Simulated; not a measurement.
**How the smearing shapes the phonons of YbTl (Pm-3m)**

Does YbTl (Pm-3m) have a Kohn anomaly or a soft branch that a wide smearing hides?

Main program and level: unnamed code; DFT PBEsol, scalar-relativistic, plane waves, PAW.

## Step 1: The starting structure

It takes space group Pm-3m (No. 221, cubic). Conventional cell: a = 3.826 Å, b = 3.826 Å, c = 3.826 Å, α = 90.00°, β = 90.00°, γ = 90.00°. Nearest to Yb lie 8 Tl at 3.31 Å. Nearest to Tl lie 8 Yb at 3.31 Å. Farther neighbours are not listed.

## Step 2: Relaxing cell and atoms

Lattice constant and positions set the bands and the force constants, so the cell is relaxed first.

Contents of input.yaml:

```yaml
crystal:
  lattice:
    - [3.826, 0.0, 0.0]
    - [0.0, 3.826, 0.0]
    - [0.0, 0.0, 3.826]
  atoms:
    - { symbol: Yb, position: [0.5, 0.5, 0.5] }
    - { symbol: Tl, position: [0.0, 0.0, 0.0] }
kpoints:
  mp_grid: { grid: [8, 8, 8] }
hamiltonian:
  xc: pbesol
scf:
  occupations: { method: gaussian, width: 0.1 }
output:
  forces: true
  stress: true
  eigenvalues: true
  write_density: true
  write_potential: true
  elf: true
  volumetric_format: npy
relax:
  adjacent_minimum: "off"
  f_tol: 0.005
  max_steps: 80
  cell: { stress_tol: 0.05 }
```

Started as:

```sh
$ dft run input.yaml --threads 4 --pin off --max-ram 8192MiB --backend cpu --events-out ev --progress --plain --runs-dir out
```

Numbers of over 12 decimals in the logs are rounded to 6 here.

What it wrote:

```text
[the first part of the log is left out]
  E_xc         = -392.089408
  E_vxc        = -346.905648  (∫ρ·V_xc dr)
  E_paw        = -17254.599946  (= ΣΔE_a)
  E_vpaw       = -159.759845  (= ΣTr[D̂ρ^β])
  E_aug_tail   = 0.000036  (compensation charges beyond the density's cutoff)
  E_ewald      = -5005.844288
  E_core_change = 1.167459  (= ΣΔE_core)
  E_smearing   = -0.010859  (= −TS)
  E_closure    = -0.000000  (closes the sum)
  Σ components = -24973.138283   (vs F -24973.138283, Δ=0.00e0)
--- Forces (eV/Å), atoms counted from 1 ---
  atom   1  Yb     0.00000000    -0.00000000    -0.00000000
  atom   2  Tl     0.00000000    -0.00000000    -0.00000000
  max |Σ_I F_I| component: 1.63e-29 eV/Å
--- Stress (GPa, compression-positive) ---
       -0.000785      -0.000000       0.000000
       -0.000000      -0.000785      -0.000000
        0.000000      -0.000000      -0.000785
  P = ⅓ Tr σ = -0.0008 GPa (-0.008 kbar)
--- Band table (eV; the first three rows and the last of 35) ---
  k-point 0: bands = ["-38.4578", "-10.7663", "-10.7663", "-10.7663", "1.4549", "1.4549", "1.7021", "1.7021", "1.7021", "4.0430", "12.6657", "12.6657", "12.6657", "12.6780", "12.6780", "12.6780", "12.6902", "14.0872", "14.0872", "16.5069", "16.5069", "16.5069", "18.1432"]
  k-point 1: bands = ["-38.4571", "-10.7936", "-10.7645", "-10.7645", "1.4604", "1.4946", "1.6931", "1.6931", "1.7046", "4.2447", "12.6164", "12.6747", "12.6747", "12.6747", "12.6827", "12.6827", "12.6907", "13.4813", "14.1181", "15.9460", "16.0640", "16.0640", "18.4332"]
  k-point 2: bands = ["-38.4554", "-10.8588", "-10.7602", "-10.7602", "1.4736", "1.5889", "1.6716", "1.6716", "1.7106", "4.8288", "11.5651", "12.6672", "12.6890", "12.6890", "12.6920", "12.7051", "12.7051", "12.7335", "14.1961", "15.3651", "15.3651", "16.5452", "18.3908"]
  k-point 34: bands = ["-38.4439", "-10.9020", "-10.9020", "-10.9020", "1.5545", "1.5545", "1.5545", "1.9145", "1.9145", "8.7975", "11.1484", "11.1484", "11.1484", "12.6943", "12.6943", "12.6943", "12.7300", "12.7300", "12.7300", "12.8164", "17.6169", "17.6169", "17.6169"]
--- Relaxed structure (3 steps of the walk, 3 accepted, 1 SCFs on fresh bases) ---
  F+E_penalty+E_count = -24973.13828298 eV   max|allowed force component| = 5.522e-30 eV/Å   (the final SCF, on the basis selected at the relaxed cell)
  cell:  # Å, volume = 53.1554 Å³
    - [3.759953, 0, 0]
    - [0, 3.759953, 0]
    - [0, 0, 3.759953]
  atoms:
    - { symbol: Yb, position: [0.5, 0.5, 0.5] }
    - { symbol: Tl, position: [0, 0, 0] }
```

Run time: 4.2 s. Hardware: 4 threads of Arm Neoverse V1, shared host; peak memory 0.4 GiB.

The steps of the relaxation:

```
step  energy less that of the first step (eV)  largest force component (eV/Å)  pressure (GPa)  volume (Å³)
   1                                   0.0000                          0.0000           -2.10        56.01
   2                                  -0.0206                          0.0000           -0.08        53.26
   3                                  -0.0206                          0.0000            0.01        53.16
   4                                  -0.0198                          0.0000            0.00        53.16
```

The log counts 1 steps on a newly chosen plane-wave basis, not all of them marked here; energy and pressure can jump at such steps.

```
conventional cell, symmetrised  before  after  change
                         a (Å)   3.826  3.760  -1.7 %
                         b (Å)   3.826  3.760  -1.7 %
                         c (Å)   3.826  3.760  -1.7 %
              volume (Å³/atom)   28.00  26.58  -5.1 %
```

Final coordinates:

```cif
data_structure
_symmetry_space_group_name_H-M 'P 1'
_symmetry_Int_Tables_number 1
_cell_length_a 3.7600
_cell_length_b 3.7600
_cell_length_c 3.7600
_cell_angle_alpha 90.000
_cell_angle_beta 90.000
_cell_angle_gamma 90.000
_cell_volume 53.16
loop_
_atom_site_label
_atom_site_type_symbol
_atom_site_fract_x
_atom_site_fract_y
_atom_site_fract_z
_atom_site_occupancy
Yb1 Yb 0.50000 0.50000 0.50000 1
Tl2 Tl 0.00000 0.00000 0.00000 1
```

This step gave:

* pressure: -7.85e-4 GPa
* volume per atom: 26.58 Å³
* metallic on mesh: yes
* gap on the k-mesh: 0 eV

ELF in the ac plane at fractional y = 0.000, with atoms of Tl within 0.2 Å of it. It is the smooth field of the valence electrons, not physical close to the nuclei.

Ten even steps from '_' (0.01) to '@' (0.38), each cell a mean:
```
__..++@@%%%%%%%%%%%%@@@@==__
--++%%@@%%%%%%%%%%%%@@@@##==
@@@@@@@@@@@@%%%%%%@@@@@@@@@@
@@@@@@@@@@%%##**##@@@@@@@@@@
%%%%@@@@%%##++++**##@@@@%%%%
%%%%%%%%##++==--==**##%%%%%%
%%%%%%##**==------++**%%%%%%
%%%%%%%%##++----==++##%%%%%%
%%%%@@@@%%**++==++##%%@@%%%%
%%%%@@@@@@%%##**##%%@@@@%%%%
@@@@@@@@@@@@%%##%%@@@@@@@@@@
==**@@@@@@@@%%%%%%@@@@@@%%++
__..**@@%%%%%%%%%%%%@@@@++..
____==@@%%%%%%%%%%%%@@@@--__
```
Columns run along a (3.8 Å), rows up along c (3.8 Å). Atoms in or near the plane, at fractional coordinates: Tl at (0.00, 0.00).

Electrostatic potential energy in the ac plane at fractional y = 0.000, with atoms of Tl within 0.2 Å of it. With pseudopotentials it is smooth inside the atoms' cores, unlike the true potential.

Ten even steps from '0' (-33 eV) to '9' (16 eV), each cell a mean:
```
00048999997200
00168999998410
23589999999742
77899999999987
99999999999999
99999999999999
99999999999999
99999999999999
99999999999999
78899999999988
34689999999864
00268999998510
00048999997300
10037999997200
```
Columns run along a (3.8 Å; values clipped at the 3rd and 97th percentile), rows up along c (3.8 Å). Atoms in or near the plane, at fractional coordinates: Tl at (0.00, 0.00).

Valence density in the ac plane at fractional y = 0.000, with atoms of Tl within 0.2 Å of it. It is the smooth field of the valence electrons, not physical close to the nuclei.

Ten even steps from '_' (0.1 e/Å³) to '@' (8.5 e/Å³), each cell a mean:
```
%%**--..______________..--**
==--::________________..::--
::..____________________....
____________________________
____________________________
____________________________
____________________________
____________________________
____________________________
____________________________
....______________________..
----..__________________::--
##++--..______________..--**
@@##--..______________::==%%
```
Columns run along a (3.8 Å), rows up along c (3.8 Å). Atoms in or near the plane, at fractional coordinates: Tl at (0.00, 0.00).

The largest force is now zero by symmetry and the largest stress component 7.9e-4 GPa, small enough for phonons.

## Step 3: Wavevectors along a line: Fermi–Dirac smearing of 0.1 eV

The smearing blurs the Fermi surface that screens the phonons; a Fermi–Dirac width is an electronic temperature.

Contents of input.yaml:

```yaml
crystal:
  lattice:
    - [3.7599527928, 0.0, 0.0]
    - [0.0, 3.7599527928, 0.0]
    - [0.0, 0.0, 3.7599527928]
  atoms:
    - { symbol: Yb, position: [0.5, 0.5, 0.5] }
    - { symbol: Tl, position: [0.0, 0.0, 0.0] }
kpoints:
  mp_grid: { grid: [16, 16, 16] }
hamiltonian:
  xc: pbesol
scf:
  occupations: { method: fermi_dirac, width: 0.1 }
output:
  eigenvalues: true
phonons:
  method: dfpt
  qpoints:
    - [0, 0, 0]
    - [0.0, 0.0625, 0.0]
    - [0.0, 0.1875, 0.0]
    - [0.0, 0.3125, 0.0]
    - [0.0, 0.4375, 0.0]
```

What it wrote:

```text
[...]
Crystal: 2 atoms, lattice volume = 53.155 Å³
Basis set: ecut = 420 eV, 1021 PW (Γ), exchange–correlation on 54×54×54 points (8 copies of the dense FFT grid, shifted against one another)
Bands: 23, of which v1, the nominal top of the filled ones, is band 19 counted from 1 (18 counted from 0)
Symmetry: 48 space group operations
k-points: 165 of 4096
[...]
SCF iter   1: F=—  HF=-24973.182693 eV  |F-HF|=—  |Δ(HF+E_count)|=         —  Δρ=1.25e-2  dr2=7.34e-2  ethr=1.77e-3  ⟨swp⟩=5.9  Hψ=17665  notcnv=0
[...]
SCF iter  10: F=-24973.173875 eV  HF=-24973.173875 eV  |F-HF|=1.09e-11  |Δ(HF+E_count)|=  6.18e-11  Δρ=1.20e-7  dr2=8.93e-12  ethr=1.00e-12  ⟨swp⟩=6.0  Hψ=25333  notcnv=0
SCF 1 converged in 10 iterations: F = -24973.173875 eV  dr2 = 8.93e-12
[...]
NSCF: frozen V_eff on 165 k-points
[...]
DFPT response loops at q = (0, 0, 0) (fractional): preconditioner auto → Kerker (q_TF=auto, 2.568 Å⁻¹) (partly filled bands, converged f_vac=0.000); β = 1.00, the filter's whole step (`scf.mixing.beta` (0.50) is not read by the response loops under this deck's `scf.mixing.preconditioner`; to damp them name `kerker` or `kerker_dos`, under which they read `scf.mixing.beta`, and type it under 1.00, their step now; both keys bind the ground state too); Broyden in place of MSR1
[...]
SCF converged after 10 iterations
Free energy (F): -24973.173875 eV
[...]
Internal energy: -24973.082787 eV  (E = F + TS)
E sigma→0 (E₀):  -24973.128331 eV
Entropy (-TS):   -0.091088 eV (-45.544 meV/atom)
Fermi energy:    13.124966 eV
[...]
--- Band table (eV; the first three rows and the last of 165) ---
  k-point 0: bands = [... 15 lower, 12.5876, 12.6090, 14.0737, 14.0737, 16.5067, 16.5067, 16.5067, 18.1395]
  k-point 1: bands = [... 15 lower, 12.5887, 12.6091, 13.9430, 14.0815, 16.1893, 16.3707, 16.3707, 18.4214]
  k-point 2: bands = [... 15 lower, 12.5921, 12.6095, 13.4691, 14.1042, 15.9369, 16.0591, 16.0591, 18.4084]
  k-point 164: bands = [... 15 lower, 12.5970, 12.6387, 12.6387, 12.6387, 12.7366, 17.6097, 17.6097, 17.6097]
--- Phonons (Γ-DFPT): 2 representative perturbations + reference (Σ response iterations 6) ---
  ASR residual: 2.408e-4 → 0.000e0 eV/Å²; symmetrization residual: 2.049e-5 eV/Å²
  ASR residual per site (eV/Å²): 2.41e-4 7.61e-6
  Γ frequencies (cm⁻¹): 0.00 0.00 0.00 86.53 86.53 86.53
  non-analytic LO–TO correction: not included (Born effective charges unavailable; polar crystals: no LO–TO splitting at Γ)
--- Phonons (arbitrary-q DFPT): 5 explicit q-points ---
  q = [0, 0, 0] (of the zone-centre solve; hermiticity 1.59e-5, symmetrization 3.37e-11): -0.00 0.00 0.00 86.53 86.53 86.53
  q = [0, 0.0625, 0] (4 solved perturbations in 4032 linear systems a pass and spin channel, the states on 1296 of 4096 k-point pairs; hermiticity 8.03e-6, symmetrization 1.63e-11): 9.89 9.89 12.70 86.16 86.16 86.99
[...]
sum rule: each row above includes the acoustic sum rule's correction from the zone centre's row sums; it moved no ω² by more than (0.62 cm⁻¹)²
```

It took 9.8 min on 4 threads; peak memory 3.8 GiB.

Each wavevector solved by linear response. Table of frequency by |q| along the line:

```
|q| along the line (Å⁻¹)  mode 1 = mode 2 (cm⁻¹)  mode 3 (cm⁻¹)  mode 4 = mode 5 (cm⁻¹)  mode 6 (cm⁻¹)
                   0.000                       0              0                    86.5           86.5
                   0.104                    9.89           12.7                    86.2           87.0
                   0.313                    28.7           36.4                    83.1           88.5
                   0.522                    44.9           54.8                    77.7           87.0
                   0.731                    57.9           65.5                    70.2           85.3
```

## Step 4: Phonons along a line: Fermi–Dirac smearing of 0.25 eV

Each wavevector is solved by itself, so no interpolation smooths a dip of the branch.

input.yaml, as its differences from that of step 3:

```diff
@@ -13,3 +13,3 @@
 scf:
-  occupations: { method: fermi_dirac, width: 0.1 }
+  occupations: { method: fermi_dirac, width: 0.25 }
 output:
```

Wider smearing eases the sum over k-points of a metal but moves the result away from its zero-temperature value.

What it wrote:

```text
band count auto-derived: 24 (N_el = 37.0; filled up to band 19; 23 by the electrons, moments and atoms)
[...]
Crystal: 2 atoms, lattice volume = 53.155 Å³
Basis set: ecut = 420 eV, 1021 PW (Γ), exchange–correlation on 54×54×54 points (8 copies of the dense FFT grid, shifted against one another)
Bands: 24, of which v1, the nominal top of the filled ones, is band 19 counted from 1 (18 counted from 0)
Symmetry: 48 space group operations
k-points: 165 of 4096
[...]
SCF iter   1: F=—  HF=-24973.440630 eV  |F-HF|=—  |Δ(HF+E_count)|=         —  Δρ=2.79e-2  dr2=3.80e-1  ethr=1.77e-3  ⟨swp⟩=5.5  Hψ=17715  notcnv=0
[...]
SCF iter  11: F=-24973.409782 eV  HF=-24973.409782 eV  |F-HF|=0.00e0  |Δ(HF+E_count)|=  7.28e-12  Δρ=5.33e-8  dr2=1.33e-12  ethr=1.00e-12  ⟨swp⟩=7.0  Hψ=21661  notcnv=0
the search or the solves at the SCF's close seem to have found levels that the self-consistency loop had missed (the run counts 1). By its estimate they hold under 1e-12 electrons; where the run keeps them, the occupations were computed again with them
SCF 1 converged in 11 iterations: F = -24973.409782 eV  dr2 = 1.33e-12
[...]
SCF converged after 11 iterations
Free energy (F): -24973.409782 eV
[...]
Internal energy: -24972.868812 eV  (E = F + TS)
E sigma→0 (E₀):  -24973.139297 eV
Entropy (-TS):   -0.540970 eV (-270.485 meV/atom)
Fermi energy:    13.193276 eV
[...]
--- Band table (eV; the first three rows and the last of 165) ---
  k-point 0: bands = [... 15 lower, 12.1730, 12.2002, 14.0212, 14.0212, 16.5033, 16.5033, 16.5033, 18.1219, ... 1 higher]
  k-point 1: bands = [... 15 lower, 12.1741, 12.2004, 13.8958, 14.0288, 16.1738, 16.3592, 16.3592, 18.3166, ... 1 higher]
  k-point 2: bands = [... 15 lower, 12.1774, 12.2008, 13.4269, 14.0505, 15.9001, 16.0357, 16.0357, 18.3037, ... 1 higher]
  k-point 164: bands = [... 15 lower, 12.1772, 12.2203, 12.2203, 12.2203, 12.3359, 17.5809, 17.5809, 17.5809, ... 1 higher]
[...]
ASR residual: 3.848e-4 → 0.000e0 eV/Å²; symmetrization residual: 1.122e-5 eV/Å²
  ASR residual per site (eV/Å²): 3.85e-4 1.23e-5
  Γ frequencies (cm⁻¹): 0.00 0.00 0.00 86.55 86.55 86.55
[...]
--- Phonons (arbitrary-q DFPT): 5 explicit q-points ---
[...]
```

Elapsed: 10 min, on 4 threads; peak memory 4 GiB.

Each wavevector solved by linear response. Table of frequency by |q| along the line:

```
|q| along the line (Å⁻¹)  mode 1 = mode 2 (cm⁻¹)  mode 3 (cm⁻¹)  mode 4 = mode 5 (cm⁻¹)  mode 6 (cm⁻¹)
                   0.000                       0              0                    86.5           86.5
                   0.104                    9.59           12.6                    86.1           86.9
                   0.313                    27.9           36.1                    82.9           88.5
                   0.522                      44           54.9                    77.0           88.5
                   0.731                    56.9           67.7                    69.3           87.5
```

Against step 3 (now smearing width 0.25 eV), the free energy moves by -118.0 meV an atom.

## Step 5: Wavevectors along a line: Fermi–Dirac smearing of 0.04 eV

Each wavevector is solved by itself, so no interpolation smooths a dip of the branch.

input.yaml, as its differences from that of step 4:

```diff
@@ -13,3 +13,3 @@
 scf:
-  occupations: { method: fermi_dirac, width: 0.25 }
+  occupations: { method: fermi_dirac, width: 0.04 }
 output:
```

Narrower smearing comes nearer the zero-temperature value but asks more of the mesh.

What it wrote:

```text
[...]
Crystal: 2 atoms, lattice volume = 53.155 Å³
Basis set: ecut = 420 eV, 1021 PW (Γ), exchange–correlation on 54×54×54 points (8 copies of the dense FFT grid, shifted against one another)
Bands: 23, of which v1, the nominal top of the filled ones, is band 19 counted from 1 (18 counted from 0)
Symmetry: 48 space group operations
k-points: 165 of 4096
[...]
SCF iter   1: F=—  HF=-24973.160731 eV  |F-HF|=—  |Δ(HF+E_count)|=         —  Δρ=1.82e-2  dr2=1.58e-1  ethr=1.77e-3  ⟨swp⟩=5.5  Hψ=17908  notcnv=0
[...]
SCF iter  11: F=-24973.139584 eV  HF=-24973.139584 eV  |F-HF|=0.00e0  |Δ(HF+E_count)|=  1.82e-11  Δρ=7.68e-8  dr2=2.40e-12  ethr=1.00e-12  ⟨swp⟩=7.4  Hψ=21919  notcnv=0
SCF 1 converged in 11 iterations: F = -24973.139584 eV  dr2 = 2.40e-12
[...]
SCF converged after 11 iterations
Free energy (F): -24973.139584 eV
[...]
Internal energy: -24973.130323 eV  (E = F + TS)
E sigma→0 (E₀):  -24973.134954 eV
Entropy (-TS):   -0.009261 eV (-4.631 meV/atom)
Fermi energy:    13.090462 eV
[...]
--- Band table (eV; the first three rows and the last of 165) ---
  k-point 0: bands = [... 15 lower, 12.7147, 12.7303, 14.0914, 14.0914, 16.5075, 16.5075, 16.5075, 18.1447]
  k-point 1: bands = [... 15 lower, 12.7158, 12.7304, 13.9590, 14.0994, 16.1942, 16.3740, 16.3740, 18.4558]
  k-point 2: bands = [... 15 lower, 12.7193, 12.7308, 13.4857, 14.1224, 15.9493, 16.0664, 16.0664, 18.4428]
  k-point 164: bands = [... 15 lower, 12.7283, 12.7671, 12.7671, 12.7671, 12.8558, 17.6193, 17.6193, 17.6193]
[...]
ASR residual: 6.293e-5 → 0.000e0 eV/Å²; symmetrization residual: 2.181e-5 eV/Å²
  ASR residual per site (eV/Å²): 6.29e-5 5.90e-5
  Γ frequencies (cm⁻¹): 0.00 0.00 0.00 86.14 86.14 86.14
[...]
--- Phonons (arbitrary-q DFPT): 5 explicit q-points ---
[...]
```

The job ended after 9.6 min (4 threads; peak memory 3.8 GiB; 38 min of CPU time).

[end of part 1 of 2]

[Logs are printed without paths, hosts, clocks, repeated set-up lines and the standing remarks that a program may print on its own settings, such as how far it seeks lower states.]

[Hosts, paths, dates, database ids (printed as entryN), source tags and the programs' standing remarks are cut or masked in the printed files.]
